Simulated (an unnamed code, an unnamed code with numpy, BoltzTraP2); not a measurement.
# Band extrema and thermoelectric coefficients of CsCuCl2 (invented, CuAu-ordered zincblende type), part 2 of 3

Wanted: the gap, valleys, effective masses and constant-relaxation-time transport of CsCuCl2 (invented, CuAu-ordered zincblende type).

unnamed code; DFT LDA, scalar-relativistic, plane waves, PAW.

So far, gap on the ground-state mesh (eV): step 2 (a first look on a coarse mesh) 1.03; step 3 (relaxing cell and atoms) 0.968; step 4 (relaxing cell and atoms, k-mesh 6×6×4, smearing width 0.02 eV) 1.01. The relaxed cell has a = 4.162, c = 6.731 Å (conventional setting).

## Step 5: Tight relaxation

The runs that follow take small differences, which need a base closer to rest than an ordinary relaxation gives.

Input file input.yaml:

```yaml
crystal:
  lattice:
    - [4.1620528134, 0.0, 0.0]
    - [0.0, 4.1620528134, 0.0]
    - [0.0, 0.0, 6.7307720972]
  atoms:
    - { symbol: Cs, position: [0.0, 0.0, 0.0] }
    - { symbol: Cu, position: [0.5, 0.5, 0.5] }
    - { symbol: Cl, position: [0.0, 0.5, 0.3547017088] }
    - { symbol: Cl, position: [0.5, 0.0, 0.6452982912] }
kpoints:
  mp_grid: { grid: [6, 6, 4] }
hamiltonian:
  xc: lda
scf:
  occupations: { method: fixed }
output:
  forces: true
  stress: true
  eigenvalues: true
relax:
  adjacent_minimum: "off"
  f_tol: 0.001
  max_steps: 60
  cell: { stress_tol: 0.01 }
```

Command:

```bash
$ dft run input.yaml --threads 2 --pin off --max-ram 5120MiB --backend cpu --events-out ev --progress --plain --runs-dir out
```

Numbers of over 12 decimals in the logs are rounded to 6 here.

What it wrote:

```text
[...]
Crystal: 4 atoms, lattice volume = 116.595 Å³
Basis set: ecut = 420 eV, 2271 PW (Γ)
Bands: 26, of which v1, the nominal top of the filled ones, is band 21 counted from 1 (20 counted from 0)
Symmetry: 8 space group operations
[...]
k-points: 30 of 144 (time reversal used)
[...]
--- Relaxed structure (1 steps of the walk, 1 accepted, 1 SCFs on fresh bases) ---
[...]
cell:  # Å, volume = 116.5950 Å³
    - [4.1620528134, 0.0, 0.0]
    - [0.0, 4.1620528134, 0.0]
    - [0.0, 0.0, 6.7307720972]
  atoms:
    - { symbol: Cs, position: [0.0, 0.0, 0.0] }
    - { symbol: Cu, position: [0.5, 0.5, 0.500000] }
    - { symbol: Cl, position: [0.0, 0.5, 0.354702] }
    - { symbol: Cl, position: [0.5, 0.0, 0.645298] }
[key lines of the parts left out:]
SCF converged after 7 iterations
Free energy (F): -14152.905450 eV
Fermi energy:    5.236632 eV
P = ⅓ Tr σ = -0.0023 GPa (-0.023 kbar)
```

It took 7.1 s on 2 threads of Intel Xeon Platinum 8375C at 2.90GHz (Ice Lake), shared host; peak memory 0.46 GiB; 14 s of CPU time.

Little changed from the start: no atom moved by 0.005 Å and no cell edge by 0.1 %.

This step gave:

* pressure: -0.002301 GPa

## Step 6: Band mesh and path

Transport needs the bands over the whole zone. They are solved at fixed density on 14×14×10 points, with empty bands.

input.yaml, the sections that differ from step 5:

```yaml
kpoints:
  mp_grid: { grid: [6, 6, 4] }
  band_path:
    path:
      - [[0.0, 0.0, 0.0], [0.0, 0.5, 0.0], [0.5, 0.5, 0.0], [0.0, 0.0, 0.0], [0.0, 0.0, 0.5], [0.0, 0.5, 0.5], [0.5, 0.5, 0.5], [0.0, 0.0, 0.5]]
      - [[0.0, 0.5, 0.0], [0.0, 0.5, 0.5]]
      - [[0.5, 0.5, 0.0], [0.5, 0.5, 0.5]]
    npoints: 8
scf:
  occupations: { method: gaussian, width: 0.01 }
  n_extra_bands: 10
output:
  eigenvalues: true
  boltztrap: { nscf_kmesh: [14, 14, 10] }
checkpoint:
  read: start.run
  write: ck
  compress: false
  write_wavefunctions: false
  write_every: 100000
# crystal, hamiltonian: as in step 5
# relax: removed
```

What it wrote:

```text
[...]
Crystal: 4 atoms, lattice volume = 116.595 Å³
Basis set: ecut = 420 eV, 2271 PW (Γ)
Bands: 31, of which v1, the nominal top of the filled ones, is band 21 counted from 1 (20 counted from 0)
Symmetry: 8 space group operations
[...]
k-points: 30 of 144 (time reversal used)
[...]
Stability of the state it starts from, as read at its close in the unpolarized treatment: not read negative (Ritz values of 1 − χ₀K, real part plus size of imaginary part, from 0.98 to 1.1, by its mixing steps under the symmetry group of the SCF that read it)
[...]
SCF iter   3: F=-14152.905450 eV  HF=-14152.905450 eV  |F-HF|=2.00e-11  |Δ(HF+E_count)|=  2.36e-11  Δρ=1.85e-7  dr2=3.22e-11  ethr=1.00e-12  ⟨swp⟩=1.0  Hψ=1980  notcnv=0
SCF 1 converged in 3 iterations: F = -14152.905450 eV  dr2 = 3.22e-11
[...]
NSCF: frozen V_eff on 75 k-points
[...]
SCF converged after 3 iterations
Free energy (F): -14152.905450 eV
[...]
Internal energy: -14152.905450 eV  (E = F + TS)
E sigma→0 (E₀):  -14152.905450 eV
Fermi energy:    5.741617 eV
[...]
--- Band table (eV; the first three rows and the last of 30) ---
  k-point 0: bands = [... 17 lower, 4.1688, 4.9727, 4.9727, 5.0924, 6.2465, 7.7333, 8.9646, 10.1103, ... 6 higher]
  k-point 1: bands = [... 17 lower, 4.1537, 4.9947, 4.9947, 5.0248, 6.6324, 7.9882, 8.6739, 9.8622, ... 6 higher]
  k-point 2: bands = [... 17 lower, 4.1406, 4.9787, 5.0170, 5.0170, 7.2109, 7.8711, 8.9481, 9.0226, ... 6 higher]
  k-point 29: bands = [... 17 lower, 3.8720, 3.8720, 4.4738, 4.6940, 7.7991, 8.9982, 8.9982, 11.6801, ... 6 higher]
```

The job ended after 23 s (2 threads; peak memory 0.69 GiB).

Electronic bands along the path, in eV, zero at the Fermi level of the run; v1 is the highest filled band, c1 the lowest empty one:

```tsv
point	v4	v3	v2	v1	c1	c2	c3	c4
Γ	-1.57	-0.77	-0.77	-0.65	0.51	1.99	3.22	4.37
halfway	-1.62	-1.34	-0.86	-0.53	1.44	2.95	3.57	4.58
X	-1.61	-1.31	-1.06	-0.56	2.67	2.68	3.93	4.98
halfway	-1.73	-1.59	-1.24	-0.78	2.51	3.63	4.12	4.42
M	-1.84	-1.84	-1.16	-1.12	1.69	4.02	4.02	6.36
halfway	-1.64	-1.49	-1.20	-0.61	2.40	3.57	3.87	4.65
Γ	-1.57	-0.77	-0.77	-0.65	0.51	1.99	3.22	4.37
halfway	-1.59	-0.75	-0.75	-0.72	0.89	2.25	2.93	4.12
Z	-1.60	-0.76	-0.72	-0.72	1.47	2.13	3.21	3.28
halfway	-1.61	-1.32	-0.83	-0.59	1.93	2.90	3.28	4.25
R	-1.60	-1.30	-1.05	-0.69	2.53	3.03	3.84	4.56
halfway	-1.75	-1.59	-1.15	-0.93	2.44	3.53	3.89	4.84
A	-1.87	-1.87	-1.27	-1.05	2.06	3.26	3.26	5.94
halfway	-1.61	-1.47	-1.14	-0.71	2.49	3.22	4.17	4.58
Z	-1.60	-0.76	-0.72	-0.72	1.47	2.13	3.21	3.28
jump to X	-1.61	-1.31	-1.06	-0.56	2.67	2.68	3.93	4.98
halfway	-1.60	-1.30	-1.06	-0.62	2.59	2.84	3.91	4.74
R	-1.60	-1.30	-1.05	-0.69	2.53	3.03	3.84	4.56
jump to M	-1.84	-1.84	-1.16	-1.12	1.69	4.02	4.02	6.36
halfway	-1.85	-1.85	-1.20	-1.10	1.87	3.59	3.59	6.10
A	-1.87	-1.87	-1.27	-1.05	2.06	3.26	3.26	5.94
```

The path shows an indirect gap of 1.01 eV (valence top between M and Γ, conduction bottom at Γ). The least direct gap is 1.15 eV.

## Step 7: Locating the extrema

An extremum need not lie on a mesh point. Small steps around each candidate give slope and curvature, and a Newton step moves towards the true extremum.

input.yaml, the sections that differ from step 6:

```yaml
kpoints:
  mp_grid: { grid: [6, 6, 4] }
output:
  eigenvalues: true
  eigenstates:
    kpoints:
      - [0.142857143, 0.142857143, 0.0]
      - [0.173775236, 0.142857143, 0.0]
      - [0.142857143, 0.173775236, 0.0]
      - [0.142857143, 0.142857143, 0.05]
      - [0.164719536, 0.164719536, 0.0]
      - [0.164719536, 0.120994749, 0.0]
      - [0.164719536, 0.142857143, 0.035355339]
      - [0.164719536, 0.142857143, -0.035355339]
      - [0.142857143, 0.164719536, 0.035355339]
      - [0.142857143, 0.164719536, -0.035355339]
      - [0.111939049, 0.142857143, 0.0]
      - [0.142857143, 0.111939049, 0.0]
      - [0.142857143, 0.142857143, -0.05]
      - [0.120994749, 0.120994749, 0.0]
      - [0.120994749, 0.164719536, 0.0]
      - [0.120994749, 0.142857143, -0.035355339]
      - [0.120994749, 0.142857143, 0.035355339]
      - [0.142857143, 0.120994749, -0.035355339]
      - [0.142857143, 0.120994749, 0.035355339]
# crystal, hamiltonian, scf, checkpoint: as in step 6
```

What it wrote:

```text
[...]
Crystal: 4 atoms, lattice volume = 116.595 Å³
Basis set: ecut = 420 eV, 2271 PW (Γ)
Bands: 31, of which v1, the nominal top of the filled ones, is band 21 counted from 1 (20 counted from 0)
Symmetry: 8 space group operations
[...]
k-points: 30 of 144 (time reversal used)
[...]
SCF iter   3: F=-14152.905450 eV  HF=-14152.905450 eV  |F-HF|=2.00e-11  |Δ(HF+E_count)|=  2.36e-11  Δρ=1.85e-7  dr2=3.22e-11  ethr=1.00e-12  ⟨swp⟩=1.0  Hψ=1980  notcnv=0
SCF 1 converged in 3 iterations: F = -14152.905450 eV  dr2 = 3.22e-11
[...]
SCF converged after 3 iterations
Free energy (F): -14152.905450 eV
[...]
Internal energy: -14152.905450 eV  (E = F + TS)
E sigma→0 (E₀):  -14152.905450 eV
Fermi energy:    5.741617 eV
[...]
--- Band table (eV; the first three rows and the last of 30) ---
  k-point 0: bands = [... 17 lower, 4.1688, 4.9727, 4.9727, 5.0924, 6.2465, 7.7333, 8.9646, 10.1103, ... 6 higher]
  k-point 1: bands = [... 17 lower, 4.1537, 4.9947, 4.9947, 5.0248, 6.6324, 7.9882, 8.6739, 9.8622, ... 6 higher]
  k-point 2: bands = [... 17 lower, 4.1406, 4.9787, 5.0170, 5.0170, 7.2109, 7.8711, 8.9481, 9.0226, ... 6 higher]
  k-point 29: bands = [... 17 lower, 3.8720, 3.8720, 4.4738, 4.6940, 7.7991, 8.9982, 8.9982, 11.6801, ... 6 higher]
```

Wall time 4.5 s (2 threads); peak memory 0.45 GiB.

## Step 8: Curvature at the band edges

Central differences along 13 directions give the curvature at each extremum. Two step lengths are used, which the caption names.

input.yaml, the sections that differ from step 7:

```yaml
output:
  eigenvalues: true
  eigenstates:
    kpoints:
      - [0.0, 0.0, 0.0]
      - [0.00529929, 0.0, 0.0]
      - [0.0, 0.00529929, 0.0]
      - [0.0, 0.0, 0.008569885]
      - [0.003747164, 0.003747164, 0.0]
      - [0.003747164, -0.003747164, 0.0]
      - [0.003747164, 0.0, 0.006059824]
      - [0.003747164, 0.0, -0.006059824]
      [... 151 more points cut here ...]
# crystal, kpoints, hamiltonian, scf, checkpoint: as in step 7
```

What it wrote:

```text
[...]
Crystal: 4 atoms, lattice volume = 116.595 Å³
Basis set: ecut = 420 eV, 2271 PW (Γ)
Bands: 31, of which v1, the nominal top of the filled ones, is band 21 counted from 1 (20 counted from 0)
Symmetry: 8 space group operations
[...]
k-points: 30 of 144 (time reversal used)
[...]
SCF iter   3: F=-14152.905450 eV  HF=-14152.905450 eV  |F-HF|=2.00e-11  |Δ(HF+E_count)|=  2.36e-11  Δρ=1.85e-7  dr2=3.22e-11  ethr=1.00e-12  ⟨swp⟩=1.0  Hψ=1980  notcnv=0
SCF 1 converged in 3 iterations: F = -14152.905450 eV  dr2 = 3.22e-11
[...]
SCF converged after 3 iterations
Free energy (F): -14152.905450 eV
[...]
Internal energy: -14152.905450 eV  (E = F + TS)
E sigma→0 (E₀):  -14152.905450 eV
Fermi energy:    5.741617 eV
[...]
--- Band table (eV; the first three rows and the last of 30) ---
  k-point 0: bands = [... 17 lower, 4.1688, 4.9727, 4.9727, 5.0924, 6.2465, 7.7333, 8.9646, 10.1103, ... 6 higher]
  k-point 1: bands = [... 17 lower, 4.1537, 4.9947, 4.9947, 5.0248, 6.6324, 7.9882, 8.6739, 9.8622, ... 6 higher]
  k-point 2: bands = [... 17 lower, 4.1406, 4.9787, 5.0170, 5.0170, 7.2109, 7.8711, 8.9481, 9.0226, ... 6 higher]
  k-point 29: bands = [... 17 lower, 3.8720, 3.8720, 4.4738, 4.6940, 7.7991, 8.9982, 8.9982, 11.6801, ... 6 higher]
```

The job ended after 15 s (2 threads; peak memory 0.61 GiB; 30 s of CPU time).

Numbers from this step:

| Property | Result |
| --- | --- |
| gap | 1.004 eV |
| least direct gap at the extrema | 1.154 eV |

Principal masses from central differences at 0.008 and 0.03 1/Å; none where several bands meet, where no mass tensor could be fitted or where the gap at the point is too small for a parabola. Band extrema:

```tsv
band	point	k1	k2	k3	valleys in the zone	degeneracy	E - E_VBM (eV)	direct gap there (eV)	m1 (m_e)	m2 (m_e)	m3 (m_e)	DOS mass of one valley (m_e)	conductivity mass (m_e)	non-parabolicity (1/eV)
conduction	Γ	0	0	0	1	1	1.004	1.154	0.355	0.355	0.459	0.387	0.384	-
valence	Γ-M 0.29	0.1441	0.1441	0	4	1	0	1.848	1.7	6.53	7.63	4.4	3.44	-
valence	A	-0.5	-0.5	-0.5	1	1	-0.548	3.105	3.54	4.84	4.84	4.36	4.31	-
```

Cartesian directions of the cell. Directional masses, by row:

```tsv
band	point	branch from the edge	offset from the edge (eV)	m along 100 (m_e)	m along 010 (m_e)	m along 001 (m_e)	m along 110 (m_e)	m along 101 (m_e)	m along 011 (m_e)	m along 111 (m_e)
conduction	Γ	1	0	0.355	0.355	0.459	0.355	0.401	0.401	0.384
valence	Γ-M 0.29	1	0	2.71	2.71	7.69	1.7	3.99	3.99	2.3
valence	A	1	0	4.84	4.84	3.54	4.85	4.09	4.09	4.31
```

Band alignment, in eV, zero at the valence-band maximum:

```tsv
	energy (eV)
conduction Γ	1.00
valence Γ-M 0.29	0.00
valence A	-0.55
```

The refined gap is 1.004 eV, 5 meV under the value on the ground-state mesh, which misses an extremum. Spin–orbit coupling is left out, and with these heavy atoms it can move the edges and change the masses.

## Step 9: Transport from the interpolated bands

The bands are interpolated by star functions and summed on a fine mesh. With rigid bands and one relaxation time τ, the Seebeck coefficient is free of τ and the conductivities scale with it.

This step: DFT LDA, scalar-relativistic, plane waves, PAW (unnamed code with numpy post-processing).

Numbers from this step:

| Item | Value |
| --- | --- |
| hole density-of-states mass at 300 K | 13.3 m_e, all valleys |
| electron density-of-states mass at 300 K | 0.393 m_e, all valleys; rough where light |
| gap used | 1.004 eV |

Rigid bands, constant relaxation time; rows that the mesh does not resolve are left out; y agrees with x. Transport, by row, the first 40 of 48 rows:

```tsv
T (K)	doping (cm^-3, + holes)	mu - E_VBM (eV)	S x (uV/K)	S z (uV/K)	sigma/tau x (1/(Ω m s))	sigma/tau z (1/(Ω m s))	kappa_e/tau x (W/(m K s))	kappa_e/tau z (W/(m K s))	S² sigma/tau x (W/(m K² s))	S² sigma/tau z (W/(m K² s))	R_H, B along z (cm³/C)	Lorenz number (1e-8 V²/K²)	conductivity mass (m_e)	minority/majority carriers	mean S with tau ~ 1/DOS (uV/K)
300	-1.00e21	1.719	-15.3	-12.3	4.93e19	3.44e19	3.60e14	2.48e14	1.15e10	5.19e9	-0.00573	2.43	0.635	1.60e-29	-2.1
300	-3.00e20	1.368	-29.7	-28.7	1.83e19	1.38e19	1.32e14	9.92e13	1.61e10	1.14e10	-0.0204	2.4	0.503	4.20e-23	-12.3
300	-1.00e20	1.189	-56.9	-56.6	6.80e18	5.22e18	4.70e13	3.61e13	2.20e10	1.67e10	-0.062	2.3	0.449	1.30e-19	-33
300	-3.00e19	1.084	-112.5	-112.6	2.17e18	1.68e18	1.38e13	1.06e13	2.75e10	2.12e10	-0.208	2.11	0.421	2.50e-17	-77.2
300	-1.00e19	1.031	-186.5	-186.9	7.44e17	5.73e17	4.37e12	3.36e12	2.59e10	2.00e10	-0.623	1.96	0.41	5.90e-16	-140.1
300	-3.00e18	0.9901	-281.6	-282.2	2.26e17	1.73e17	1.28e12	9.79e11	1.79e10	1.38e10	-2.08	1.89	0.406	9.40e-15	-229.3
300	-1.00e18	0.9588	-373.6	-374.3	7.54e16	5.79e16	4.22e11	3.23e11	1.05e10	8.11e9	-6.24	1.86	0.405	9.50e-14	-319.4
300	-1.00e17	0.898	-570.8	-571.5	7.56e15	5.80e15	4.20e10	3.22e10	2.46e9	1.89e9	-62.4	1.85	0.404	1.00e-11	-515.7
300	1.00e17	0.2431	995	998.8	7.55e14	2.32e14	2.77e9	8.28e8	7.47e8	2.31e8	22.8	1.22	4.85	1.00e-11	989.6
300	1.00e18	0.1836	796.6	800.3	7.55e15	2.32e15	2.77e10	8.28e9	4.79e9	1.49e9	2.28	1.22	4.85	1.00e-13	791.2
300	3.00e18	0.1552	701.9	705.7	2.26e16	6.96e15	8.31e10	2.48e10	1.12e10	3.47e9	0.758	1.22	4.85	1.10e-14	696.5
300	1.00e19	0.124	598.2	601.9	7.54e16	2.32e16	2.77e11	8.28e10	2.70e10	8.40e9	0.227	1.22	4.86	1.00e-15	592.9
300	3.00e19	0.0955	503.5	507.3	2.26e17	6.95e16	8.31e11	2.48e11	5.73e10	1.79e10	0.0753	1.22	4.86	1.10e-16	498.6
300	1.00e20	0.0638	399.9	403.8	7.51e17	2.31e17	2.77e12	8.26e11	1.20e11	3.77e10	0.0221	1.22	4.88	9.70e-18	396.1
300	3.00e20	0.0339	305.6	309.6	2.23e18	6.88e17	8.32e12	2.47e12	2.08e11	6.59e10	0.00696	1.24	4.93	1.00e-18	304.7
300	1.00e21	-0.0024	202.9	206.8	7.18e18	2.23e18	2.79e13	8.12e12	2.96e11	9.55e10	0.00158	1.28	5.09	7.50e-20	211.3
600	-1.00e21	1.713	-30.8	-22.7	4.90e19	3.38e19	7.10e14	4.61e14	4.64e10	1.75e10	-0.00574	2.38	0.641	1.20e-14	-4.2
600	-3.00e20	1.36	-58.6	-56.4	1.80e19	1.36e19	2.49e14	1.85e14	6.19e10	4.32e10	-0.0204	2.29	0.51	3.60e-11	-27.3
600	-1.00e20	1.176	-107.1	-106	6.64e18	5.09e18	8.46e13	6.41e13	7.62e10	5.72e10	-0.062	2.12	0.46	3.80e-9	-68.4
600	-3.00e19	1.057	-185.9	-185.3	2.09e18	1.61e18	2.46e13	1.87e13	7.23e10	5.53e10	-0.208	1.95	0.437	1.30e-7	-139.1
600	-1.00e19	0.9824	-271.8	-271.4	7.10e17	5.46e17	8.04e12	6.12e12	5.25e10	4.03e10	-0.623	1.88	0.43	1.60e-6	-220.5
600	-3.00e18	0.9137	-372.2	-372	2.15e17	1.65e17	2.39e12	1.82e12	2.97e10	2.28e10	-2.08	1.85	0.427	2.00e-5	-318.9
600	-1.00e18	0.855	-465.9	-465.7	7.17e16	5.51e16	7.97e11	6.06e11	1.56e10	1.20e10	-6.23	1.85	0.426	1.90e-4	-412
600	-1.00e17	0.7361	-659	-660.8	7.32e15	5.62e15	1.11e11	7.04e10	3.18e9	2.46e9	-61	2.4	0.425	0.018	-608
600	1.00e17	0.5294	687.3	321.7	7.80e14	2.98e14	2.86e11	1.70e11	3.68e8	30800000	-107	66.5	4.64	0.018	-878.6
600	1.00e18	0.4113	839.4	820.5	6.35e15	1.92e15	7.75e10	3.42e10	4.47e9	1.29e9	-1.35	2.16	5.79	1.90e-4	439.5
600	3.00e18	0.3545	748.7	735.8	1.90e16	5.73e15	1.40e11	3.29e10	1.07e10	3.10e9	-0.409	1.2	5.8	2.10e-5	716
600	1.00e19	0.2922	645.4	633.1	6.33e16	1.91e16	4.33e11	8.30e10	2.64e10	7.65e9	-0.122	1.09	5.8	1.90e-6	665.7
600	3.00e19	0.2353	550.7	538.5	1.90e17	5.72e16	1.29e12	2.42e11	5.76e10	1.66e10	-0.041	1.08	5.81	2.10e-7	576
600	1.00e20	0.1725	446.9	434.5	6.32e17	1.90e17	4.31e12	8.04e11	1.26e11	3.59e10	-0.0128	1.08	5.82	1.90e-8	472.9
600	3.00e20	0.1141	352	339.1	1.88e18	5.67e17	1.30e13	2.41e12	2.33e11	6.52e10	-0.00477	1.09	5.85	2.00e-9	378.7
600	1.00e21	0.0462	247.5	232.8	6.16e18	1.85e18	4.45e13	8.07e12	3.77e11	1.00e11	-0.00197	1.14	5.97	1.60e-10	276
900	-1.00e21	1.703	-46.5	-31	4.86e19	3.27e19	1.04e15	6.06e14	1.05e11	3.14e10	-0.00574	2.3	0.651	1.20e-9	-7
900	-3.00e20	1.347	-86	-81.9	1.77e19	1.32e19	3.50e14	2.51e14	1.31e11	8.88e10	-0.0203	2.17	0.521	4.10e-7	-43.6
900	-1.00e20	1.153	-147.7	-145.3	6.44e18	4.91e18	1.17e14	8.65e13	1.40e11	1.04e11	-0.0619	2	0.475	1.50e-5	-99.8
900	-3.00e19	1.013	-235.8	-234.1	2.01e18	1.54e18	3.46e13	2.57e13	1.12e11	8.45e10	-0.207	1.9	0.456	3.00e-4	-183.2
900	-1.00e19	0.9144	-324.8	-323.6	6.82e17	5.22e17	1.18e13	8.62e12	7.19e10	5.47e10	-0.62	1.9	0.45	0.0032	-270.4
900	-3.00e18	0.8186	-419.7	-421.3	2.13e17	1.63e17	4.82e12	2.97e12	3.75e10	2.89e10	-1.99	2.38	-	0.036	-368.5
900	-1.00e18	0.7482	-473.7	-489.7	8.89e16	6.73e16	4.59e12	1.91e12	1.99e10	1.61e10	-4.71	5.03	-	0.22	-445.2
900	-1.00e17	0.6951	-459.4	-521.2	4.75e16	3.48e16	6.64e12	2.16e12	1.00e10	9.46e9	-8.4	13.2	-	0.85	-502.6
```

Mean of the diagonal. The Seebeck coefficient by p-type doping:

```tsv
p-type doping (cm^-3)	300 K (μV/K)	600 K (μV/K)	900 K (μV/K)
1.0e17	996	565	-466
1.0e18	798	833	-294
3.0e18	703	744	201
1.0e19	599	641	573
3.0e19	505	547	558
1.0e20	401	443	464
3.0e20	307	348	369
1.0e21	204	243	264
```

The density of states has structure finer than the step of the table below, so its rows give means over 0.1 eV, whole bins alone (the curve runs from -1.5 to 2.5 eV). Peaks (eV: height): -1.34: 16.2, -1.18: 16.7, -1.12: 20.7, -0.94: 7.87, -0.66: 10.4, -0.06: 10.3.

Table of density of states by energy, zero at the valence-band maximum; means over each step:

```tsv
energy (eV)	density of states (states/eV/cell)
-1.4	3.08
-1.3	14.0
-1.2	13.9
-1.1	13.3
-1.0	3.83
-0.9	5.44
-0.8	3.60
-0.7	8.19
-0.6	7.44
-0.5	4.73
-0.4	4.23
-0.3	3.98
-0.2	3.76
-0.1	7.19
0.0	3.28
0.1	0
0.2	0
0.3	0
0.4	0
0.5	0
0.6	0
0.7	0
0.8	0
0.9	0
1.0	0.0133
1.1	0.0634
1.2	0.104
1.3	0.138
1.4	0.173
1.5	0.213
1.6	0.254
1.7	0.302
1.8	0.358
1.9	0.431
2.0	0.526
2.1	0.568
2.2	0.642
2.3	0.809
2.4	0.962
```

The hot, lightly doped rows show conduction by both carriers. Its onset is set by the gap, which a semilocal level does not get right.

Settings: bands on 14×14×10 points, 1383 star functions (5 a point), sums on 88×88×50; no shift of the gap.

The thermal density-of-states mass of electrons, 0.39 mₑ, agrees with 0.39 mₑ from the curvature and the valley count.

[end of part 2 of 3]

[Launcher and loader lines and one remark on files are left out of these logs.]

[Logs are printed without paths, hosts, clocks, repeated set-up lines and the standing remarks that a program may print on its own settings, such as how far it seeks lower states.]

[Hosts, paths, dates, database ids (printed as entryN), source tags and the programs' standing remarks are cut or masked in the printed files.]
